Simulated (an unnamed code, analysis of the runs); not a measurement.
# Scatterers in a linear Li chain

Which defect blocks the current most, and in which spin?

Program: the unnamed code. Level of theory: DFT LDA, plane waves, PAW; relaxation of a chain's period, in the first sound run; inputs show where later runs differ. Results are calculated unless marked as measured.

This is a report of a sequence of runs, with most program output left out.

### 1. The starting structure

The cell holds 1 atom: 1 Li. Its edges and angles: a = 7.500 Å, b = 7.500 Å, c = 2.381 Å, α = 90.0°, β = 90.0°, γ = 90.0°. Vacuum lies along a and b. The structure's axis is c.

### 2. The relaxed wire

Band widths follow the bond lengths, so the chain is relaxed first. The atoms and the third cell vector are free; the box across stays fixed as vacuum. Moments are seeded so that a magnetic state can form if it lies lower. A Fermi-Dirac smearing is set since the result may be a metal. The pressure printed is a third of the stress's trace over the whole box, vacuum included; only the stress along the axis is relaxed.

File input.yaml:

```yaml
crystal:
  lattice:
    - [7.5, 0.0, 0.0]
    - [0.0, 7.5, 0.0]
    - [0.0, 0.0, 2.3808]
  atoms:
    - { symbol: Li, position: [0.5, 0.5, 0.0], spin: 0.5 }
magnetization:
  spin_polarized: true
kpoints:
  mp_grid: { grid: [1, 1, 34] }
scf:
  occupations: { method: fermi_dirac, width: 0.05 }
hamiltonian:
  xc: lda
relax:
  cell: { fix: [a, b, alpha, beta, gamma] }
  max_steps: 60
```

Command:

```sh
$ dft run input.yaml --threads 4 --pin off --max-ram 8192MiB --backend cpu --events-out ev --progress --plain --runs-dir out
```

The job ended after 12 s (4 threads of Intel Xeon Platinum 8259CL at 2.50GHz (Skylake/Cascade Lake), shared host; peak memory 0.42 GiB; 28 s of CPU time).

Step by step:

```tsv
step	energy less that of the first step (eV)	largest force component (eV/Å)	pressure (GPa)	volume (Å³)
1	0.0000	0.0000	0.57	133.92
2	-0.0856	0.0000	0.34	140.45
3	-0.1453	0.0000	0.16	146.98
4	-0.1845	0.0000	0.01	153.51
5	-0.2074	0.0000	-0.11	160.20
6	-0.2163	0.0000	-0.21	166.90
7	-0.2166	0.0000	-0.23	168.24
8*	-0.2177	0.0000	-0.22	168.24
```

Relaxation steps marked * repeat the geometry before them on a plane-wave basis chosen anew for their cell, so energy and pressure can jump there.

```tsv
cell as run	before	after	change
c (Å)	2.381	2.991	+25.6 %
```

Final coordinates:

```xyz
1
Lattice="7.5000 0.0000 0.0000 0.0000 7.5000 0.0000 0.0000 0.0000 2.9909" Properties=species:S:1:pos:R:3
Li    3.7500    3.7500    0.0000
```

Numbers from this step:

| Property | Result |
| --- | --- |
| energy at zero smearing | -200.5850 eV |
| cell length along the wire | 2.991 Å |

The cell's length comes to 2.991 Å with no moment. That is +26 % against the start, more than a small adjustment.

The cell grew by 25.6 % in its periodic edges.

### 3. The perfect wire

This step: DFT LDA, plane waves, PAW; channels and complex bands of a perfect chain (unnamed code).

At the relaxed period the Bloch states of the perfect chain are found at each energy: those that move forward count the open channels, and those that decay describe how a disturbance dies away inside the wire itself. An energy step of 0.035 eV is under the 0.039 eV that the program asks for its thermal average at 300 K.

input.yaml, the sections that differ from step 2:

```yaml
crystal:
  lattice:
    - [7.5, 0.0, 0.0]
    - [0.0, 7.5, 0.0]
    - [0.0, 0.0, 2.99088]
  atoms:
    - { symbol: Li, position: [0.5, 0.5, 0.0] }
kpoints:
  mp_grid: { grid: [1, 1, 27] }
output:
  transmission:
    e_range: [-2, 2]
    de: 0.035
    kmesh: [1, 1]
    reduced_basis: true
    leads: [[0, 0]]
# scf, hamiltonian: as in step 2
# magnetization: removed
# relax: removed
```

Elapsed: 6.2 s, on 4 threads; peak memory 0.43 GiB; 21 s of CPU time.

This step gave:

* energy at zero smearing: -200.5848 eV
* channels at the energy nearest the Fermi level, one spin: 1
* conductance of the lead as this run defines it: 1.0000 G₀
* band gap: 0 eV

The open channels of the lead, one spin by energy, zero at the Fermi level:

energy (eV), open channels of the lead, one spin and a bar:
```
    -2.00       0.00 
    -1.90       0.00 
    -1.79       0.00 
    -1.69       0.00 
    -1.58       0.00 
    -1.48       0.00 
    -1.37       0.00 
    -1.23       0.00 
    -1.12       0.00 
    -1.02       0.00 
    -0.92       0.00 
    -0.81       0.00 
    -0.70       1.00 ###############
    -0.60       1.00 ###############
    -0.49       1.00 ###############
    -0.39       1.00 ###############
    -0.28       1.00 ###############
    -0.18       1.00 ###############
    -0.07       1.00 ###############
    -0.01       1.00 ###############
     0.07       1.00 ###############
     0.17       1.00 ###############
     0.28       1.00 ###############
     0.38       1.00 ###############
     0.48       1.00 ###############
     0.59       1.00 ###############
     0.69       1.00 ###############
     0.80       1.00 ###############
     0.91       1.00 ###############
     1.01       1.00 ###############
     1.11       1.00 ###############
     1.22       1.00 ###############
     1.36       0.00 
     1.47       0.00 
     1.57       0.00 
     1.68       0.00 
     1.78       2.00 ##############################
     1.89       2.00 ##############################
     1.99       2.00 ##############################
```

The slowest values at each energy, most degenerate partners merged, listed up to 1.5 1/Å. The Im kz of the slowest decaying states by energy, zero at the Fermi level:

```tsv
energy (eV)	decay 1 (Å⁻¹)	decay 2 (Å⁻¹)	decay 3 (Å⁻¹)	decay 4 (Å⁻¹)
-2.000	0.643	0.997	1.22	1.24
-1.790	0.588	0.969	1.20	1.21
-1.615	0.536	0.945	1.18	1.19
-1.405	0.467	0.915	1.16	1.16
-1.195	0.384	0.884	1.13	1.14
-0.985	0.275	0.852	1.11	1.11
-0.810	0.123	0.824	1.08	1.09
-0.600	0.789	1.06	1.06	1.29
-0.390	0.753	1.03	1.03	1.27
-0.215	0.722	1	1.01	1.25
-0.005	0.682	0.968	0.984	1.23
0.205	0.640	0.935	0.956	1.20
0.415	0.594	0.901	0.927	1.18
0.590	0.554	0.871	0.902	1.16
0.800	0.501	0.834	0.870	1.14
1.010	0.441	0.795	0.838	1.11
1.185	0.385	0.761	0.810	1.09
1.395	0.0654	0.303	0.717	0.776
1.605	0.145	0.189	0.671	0.739
1.815	0.184	0.621	0.701	1.01
```

By hand: the program gives 1.3774 × 10^14 S/m² over the cell's cross-section of 56.25 Å² = 5.625 × 10^-19 m², so one cell conducts 7.748 × 10^-5 S. Divided by G0 = 2e²/h = 7.748 × 10^-5 S this is 1.000 G0, a resistance of 12.9 kΩ.

At the computed energy nearest the Fermi level there are 1 channel a spin, and the thermal average gives 1.000 G₀.

### 4. Relaxation of the scattering region, 15 atoms

This step: DFT LDA, plane waves, PAW; relaxation of a junction in a chain, ends held (unnamed code).

System of this step: linear Li chain, CN placed at the side, top site. The cell holds 15 atoms: 13 Li, 1 C and 1 N. Cell: a = 7.500 Å, b = 7.500 Å, c = 38.881 Å, α = 90.0°, β = 90.0°, γ = 90.0°. Regions: held atoms, 7 atoms (7 Li); free atoms, 8 atoms (6 Li, 1 C and 1 N). Vacuum lies along a and b. The structure's axis is c.

8 atoms at the defect are free to relax, while 7 stay where the perfect chain has them, so that the ends still repeat as a lead.

File input.yaml:

```yaml
crystal:
  lattice:
    - [7.5, 0.0, 0.0]
    - [0.0, 7.5, 0.0]
    - [0.0, 0.0, 38.88144]
  atoms:
    - { symbol: Li, position: [0.5, 0.5, 0.0] }
    - { symbol: Li, position: [0.5, 0.5, 0.076923077] }
    - { symbol: Li, position: [0.5, 0.5, 0.153846154] }
    - { symbol: Li, position: [0.5, 0.5, 0.230769231] }
    - { symbol: Li, position: [0.5, 0.5, 0.307692308] }
    - { symbol: Li, position: [0.5, 0.5, 0.384615385] }
    - { symbol: Li, position: [0.5, 0.5, 0.461538462] }
    - { symbol: Li, position: [0.5, 0.5, 0.538461538] }
    - { symbol: Li, position: [0.5, 0.5, 0.615384615] }
    - { symbol: Li, position: [0.5, 0.5, 0.692307692] }
    - { symbol: Li, position: [0.5, 0.5, 0.769230769] }
    - { symbol: Li, position: [0.5, 0.5, 0.846153846] }
    - { symbol: Li, position: [0.5, 0.5, 0.923076923] }
    - { symbol: C, position: [0.5, 0.76384, 0.461538462] }
    - { symbol: "N", position: [0.5, 0.91984, 0.461538462], spin: 0.3 }
magnetization:
  spin_polarized: true
kpoints:
  mp_grid: { grid: [1, 1, 2] }
scf:
  occupations: { method: fermi_dirac, width: 0.05 }
hamiltonian:
  xc: lda
relax:
  constraints: [{ sites: [0, 1, 2, 3, 10, 11, 12] }]
  f_tol: 0.03
  max_steps: 40
```

It took 13 min on 4 threads; peak memory 2.4 GiB.

The run stopped before the relaxation met all its tests.

The program's message: “Error: geometry relaxation did not converge after 40 steps: max|allowed force component| = 8.42e-2 eV/Å (threshold 3.0e-2). Raise `relax.max_steps` over both its present limit and 40, loosen `relax.f_ …”

### 5. Transmission, 15 atoms, spin collinear, defect CN placed at the side, top site

This step: DFT LDA, plane waves, PAW; transmission of a junction in a chain (unnamed code).

The cell is now read as a scatterer between two semi-infinite leads, named by two sites one period apart. The scattering states in its self-consistent potential are matched to the leads' states at each energy. One point across is taken, as for a wire in vacuum.

File input.yaml:

```yaml
crystal:
  lattice:
    - [7.5, 0.0, 0.0]
    - [0.0, 7.5, 0.0]
    - [0.0, 0.0, 38.88144]
  atoms:
    - { symbol: Li, position: [0.5, 0.5, 0.0] }
    - { symbol: Li, position: [0.5, 0.5, 0.0769230769] }
    - { symbol: Li, position: [0.5, 0.5, 0.1538461538] }
    - { symbol: Li, position: [0.5, 0.5, 0.2307692308] }
    - { symbol: Li, position: [0.5, 0.3852292, 0.3743682076] }
    - { symbol: Li, position: [0.5, 0.7652493333, 0.4074655928] }
    - { symbol: Li, position: [0.5, 0.3662681333, 0.4599365919] }
    - { symbol: Li, position: [0.5, 0.7777612, 0.5051208494] }
    - { symbol: Li, position: [0.5, 0.3939122667, 0.5413155994] }
    - { symbol: Li, position: [0.5, 0.8813556, 0.7499655877] }
    - { symbol: Li, position: [0.5, 0.5, 0.7692307692] }
    - { symbol: Li, position: [0.5, 0.5, 0.8461538462] }
    - { symbol: Li, position: [0.5, 0.5, 0.9230769231] }
    - { symbol: C, position: [0.5, 0.6254369333, 0.4570891407] }
    - { symbol: "N", position: [0.5, 0.7835972, 0.4560646159], spin: 0.3 }
magnetization:
  spin_polarized: true
kpoints:
  mp_grid: { grid: [1, 1, 4] }
scf:
  occupations: { method: fermi_dirac, width: 0.05 }
hamiltonian:
  xc: lda
output:
  transmission:
    e_range: [-2, 2]
    de: 0.035
    kmesh: [1, 1]
    reduced_basis: true
    leads: [[12, 0]]
  dos: { projected: true, e_range: [-4, 3] }
  write_potential: true
  write_density: true
  volumetric_format: npy
  elf: true
```

Wall time 99 s (4 threads); peak memory 2.3 GiB.

Numbers from this step:

| Quantity | Value |
| --- | --- |
| energy at zero smearing | -3225.7937 eV |
| absolute moment | 0 μB |
| transmission at the energy nearest the Fermi level, spin up | 1.37e-4 |
| transmission at the energy nearest the Fermi level, spin down | 1.37e-4 |
| channels at the energy nearest the Fermi level, spin up | 1 |
| channels at the energy nearest the Fermi level, spin down | 1 |
| step of the lead's Hamiltonian | 32.4 meV |
| conductance of the junction | 1.52e-4 G₀ |

Table of transmission by energy, zero at the Fermi level:

```tsv
energy (eV)	spin up	spin down
-2.000	0	0
-1.790	0	0
-1.615	0	0
-1.405	0	0
-1.195	0	0
-0.985	0	0
-0.810	0	0
-0.600	2.3e-4	2.3e-4
-0.390	2.4e-5	2.4e-5
-0.215	3.7e-5	3.7e-5
-0.005	1.4e-4	1.4e-4
0.205	8.5e-4	8.5e-4
0.415	0.154	0.154
0.590	0.0134	0.0134
0.800	0.320	0.320
0.835	0.669	0.675
1.010	0.00314	0.00314
1.185	0.00228	0.00228
1.395	0	0
1.605	0	0
1.815	2.0e-4	2.0e-4
```

The open channels of the lead by energy, zero at the Fermi level:

```tsv
energy (eV)	spin up	spin down
-0.810	0	0
-0.600	1	1
-0.390	1	1
-0.215	1	1
-0.005	1	1
0.205	1	1
0.415	1	1
0.590	1	1
0.800	1	1
1.010	1	1
1.185	1	1
1.395	0	0
1.605	0	0
1.815	2	2
```

Projected DOS an atom over height of the atomic layer and energy from the Fermi level. Layers: Li Li Li Li Li Li LiCN Li Li Li Li Li Li (hydrogen named only where alone); broadened by a Gaussian of 0.15 eV, since few k-points sample the long cell.

Ten even steps from '0' (0.00 states/eV) to '9' (2.17 states/eV), each cell a mean:
```
0000023002100
0121003000000
1121003011001
3022103011003
2213103002022
2305000002051
3416000002052
4365100011036
7684932390017
3321721280101
0000000005830
0000000004630
0000000000000
0000000000000
0000000000000
0000000000000
0000000000000
0000000000000
0000000000000
0000000000000
0000000000000
0000000000000
```
Columns: height of the atomic layer (Å) from 0 to 35.9 (not evenly spaced); rows upwards: energy from the Fermi level (eV) from -3.98 to 1.47.

Valence density in the cb plane at fractional x = 0.500, with atoms of Li and C and N within 0.2 Å of it. It is the smooth field of the valence electrons, not physical close to the nuclei.

Ten steps, logarithmic in the rise over the least value, from '0' (0.0 e/Å³) to '9' (7.3 e/Å³), each cell a mean:
```
00000000000000000000000111100000000000000000
00000000000000000000001333310000000000000000
00000000000000000012213566531341000000000000
00000000000000000058734688643896100000000000
00000000000000000179944788744896100000000000
00000000000000000147634688642563100000000000
00000000000000000112123577642111100000000000
11000000000000001111123567642111110000000000
65200000000000001111113566532111110000000000
99400000000000011111112344421111111000000000
87300000000000134211111233211111155200000000
32000000000000389611111268611111499600000000
00000000000000389611000389711111388500000000
00000000000000145210000167510011144100000000
00000000000000000000000012100000000000000000
00000000000000000000000000000000000000000000
00000000000000000000000000000000000000000000
00000000000000000000000000000000000000000000
00000000000000000000000000000000000000000000
00000000000000000000000000000000000000000000
```
Columns run along c (16.0 Å, from fractional 0.23 to 0.64 of the cell), rows up along b (7.5 Å). Atoms in or near the plane, at fractional coordinates: Li at (0.23, 0.50), Li at (0.37, 0.39), Li at (0.41, 0.77), Li at (0.46, 0.37), Li at (0.51, 0.78), Li at (0.54, 0.39), C at (0.46, 0.63), N at (0.46, 0.78).

Electrostatic potential energy in the cb plane at fractional x = 0.500, with atoms of Li and C and N within 0.2 Å of it. With pseudopotentials it is smooth inside the atoms' cores, unlike the true potential.

Values in eV, 11 rows by 16 columns, each cell a mean:
```
  1   1   1   1   0   0  -2  -2   0   0  -2  -3  -1   0   1   1
  1   1   1   1   1  -1  -8 -13 -12 -17 -13 -13  -1   0   1   1
  0   0   0   1   1  -1 -16 -27 -22 -27 -21 -21  -2   0   1   1
 -3  -1   0   0   0   0  -6 -10 -19 -27  -7  -6  -1   0   0   1
-17  -4   0   0   0  -1  -2  -1 -16 -23  -1  -1  -2  -1   0   0
-31  -5  -1   0  -2  -9  -6   0  -3  -6   0  -3 -13  -3   0   0
-11  -3   0   0  -3 -25 -18  -1 -12 -26  -3  -9 -33  -6  -1   0
 -2  -1   0   0  -2 -14 -10  -1 -10 -20  -2  -4 -15  -4  -1   0
  0   0   0   0  -1  -3  -2   0  -2  -4  -1  -1  -3  -1   0   0
  1   1   1   0   0   0   0   0   0  -1   0   0   0   0   0   0
  1   1   1   1   0   0   0   0   0   0   0   0   0   0   0   0
```
Columns run along c (16.0 Å, from fractional 0.23 to 0.64 of the cell; values clipped at the 3rd and 97th percentile), rows up along b (7.5 Å). Atoms in or near the plane, at fractional coordinates: Li at (0.23, 0.50), Li at (0.37, 0.39), Li at (0.41, 0.77), Li at (0.46, 0.37), Li at (0.51, 0.78), Li at (0.54, 0.39), C at (0.46, 0.63), N at (0.46, 0.78).

ELF in the cb plane at fractional x = 0.500, with atoms of Li and C and N within 0.2 Å of it. It is the smooth field of the valence electrons, not physical close to the nuclei.

Ten even steps from '0' (0.02 × 1e-1) to '9' (10.00 × 1e-1), each cell a mean:
```
99862000003799999610002566420001699999996100
99873100002799998200026888861000179999996100
99985100002799994002018999871141049999996100
99996300002799993059617855861796039999997200
99998410003799993079816733761797049999998200
99998620013799996037405777751252179999998300
33478731014899999410015654652001599999999500
00027841114899999963136632674237999999999610
66103852125899988997447899985469987899999710
99502852126997311488546999974478400038999720
99302852136971023028743322223684035103999820
21005842137940399506851046302782299601899830
10158741137940399506960189802882199601899830
77798631136950045117981068504994023103999820
99998520126984000159994001017998300038999720
99997310025898645799997200148999976799999610
99985200015899999999986321358999999999999500
99974100014899999998642100124799999999998400
99863100014799999985200000000269999999998200
99852000013799999951000011000026999999997200
```
Columns run along c (16.0 Å, from fractional 0.23 to 0.64 of the cell), rows up along b (7.5 Å). Atoms in or near the plane, at fractional coordinates: Li at (0.23, 0.50), Li at (0.37, 0.39), Li at (0.41, 0.77), Li at (0.46, 0.37), Li at (0.51, 0.78), Li at (0.54, 0.39), C at (0.46, 0.63), N at (0.46, 0.78).

By hand: the program gives 2.0951 × 10^10 S/m² over the cell's cross-section of 56.25 Å² = 5.625 × 10^-19 m², so one cell conducts 1.178 × 10^-8 S. Divided by G0 = 2e²/h = 7.748 × 10^-5 S this is 1.5e-4 G0, a resistance of 84854 kΩ.

The conductance is 1.5e-4 G₀, with 1 spin-up and 1 spin-down channels open in the lead. At its weakest place the cell's atoms lie 8.90 Å apart, against 2.99 Å in the perfect wire: the wire is cut there, and this is tunnelling through vacuum. The lead's Hamiltonian steps by 32.4 meV, which the program calls too much for a lead. The largest term of the program's error estimate is 48 %.

### 6. Landauer integrals, 15 atoms

This step: Landauer integrals over the computed T(E), interpolated linearly between its energies (analysis of the runs above).

Conductance and thermopower are moments of T(E) over the thermal window; sliding the window along E stands for a gate that leaves T(E) rigid.

Numbers from this step:

| Property | Result |
| --- | --- |
| conductance at 300 K, interpolated from T(E) | 1.53e-4 G₀ |
| thermopower at 300 K | -56.48 μV/K |
| Lorenz number over L0 | 1.138 |
| spin polarisation of the transmission | 0.1555 % |

T(E) held rigid; rough near sharp steps of T(E). Table of conductance at 300 K by shift of the leads' level:

```tsv
shift of the leads' level (eV)	conductance at 300 K (G₀)
-0.750	0.00104
-0.700	0.00371
-0.600	0.00159
0.200	0.00118
0.250	0.00299
0.350	0.0319
0.400	0.0695
0.450	0.0653
0.550	0.0191
0.600	0.0183
0.650	0.0321
0.750	0.215
0.800	0.334
0.850	0.272
0.950	0.0195
1.000	0.00585
1.050	0.00308
1.150	0.00234
1.200	0.00289
1.250	0.00445
1.350	0.00462
1.400	0.00121
```

T(E) held rigid; rough near sharp steps of T(E). Table of thermopower at 300 K by shift of the leads' level:

shift of the leads' level (eV), thermopower at 300 K (μV/K) and a bar from the least value:
```
   -0.750       -228 
   -0.700        -86 ########
   -0.650         50 ################
   -0.600        180 ########################
    0.200       -162 ####
    0.250       -208 #
    0.300       -203 #
    0.350       -138 #####
    0.400        -43 ###########
    0.450         49 ################
    0.500         96 ###################
    0.550         53 ################
    0.600        -55 ##########
    0.650       -147 #####
    0.700       -151 #####
    0.750        -87 ########
    0.800        -18 ############
    0.850         76 ##################
    0.900        201 #########################
    0.950        284 ##############################
    1.000        226 ###########################
    1.050        103 ###################
    1.100         29 ###############
    1.150        -15 ############
    1.200        -50 ##########
    1.250        -60 ##########
    1.300        -10 #############
    1.350        100 ###################
    1.400        246 ############################
```

The two levels move by half the bias each and T(E) is held rigid. The current from the zero-bias T(E) by bias:

```tsv
bias (V)	current from the zero-bias T(E) (μA)
0.000	0
0.100	0.00122
0.200	0.00266
0.300	0.00467
0.400	0.00809
0.500	0.0156
0.600	0.0374
0.700	0.110
0.800	0.309
0.900	0.590
1.000	0.780
1.100	0.877
1.200	0.949
1.300	1.05
1.400	1.28
1.500	1.85
1.600	2.94
1.700	4.20
1.800	4.88
1.900	5.06
2.000	5.10
```

By hand, Mott's formula: S = −(π²k²T/3e) d ln T/dE, and π²k²T/3e = 7.33 μV/K × eV at 300 K. The computed T is 1.7e-4 at -0.075 eV and 4.6e-4 at +0.065 eV (both spins added), so d ln T/dE ≈ 7.07 per eV and S ≈ -51.8 μV/K, against -56.5 from the integrals.

The thermopower is -56.5 μV/K. The Lorenz ratio is 1.14, where the Wiedemann-Franz law gives 1.

[end of part 1 of 2]

[Logs are printed without paths, hosts, clocks, repeated set-up lines and the standing remarks that a program may print on its own settings, such as how far it seeks lower states.]

[Hosts, paths, dates, database ids (printed as entryN), source tags and the programs' standing remarks are cut or masked in the printed files.]
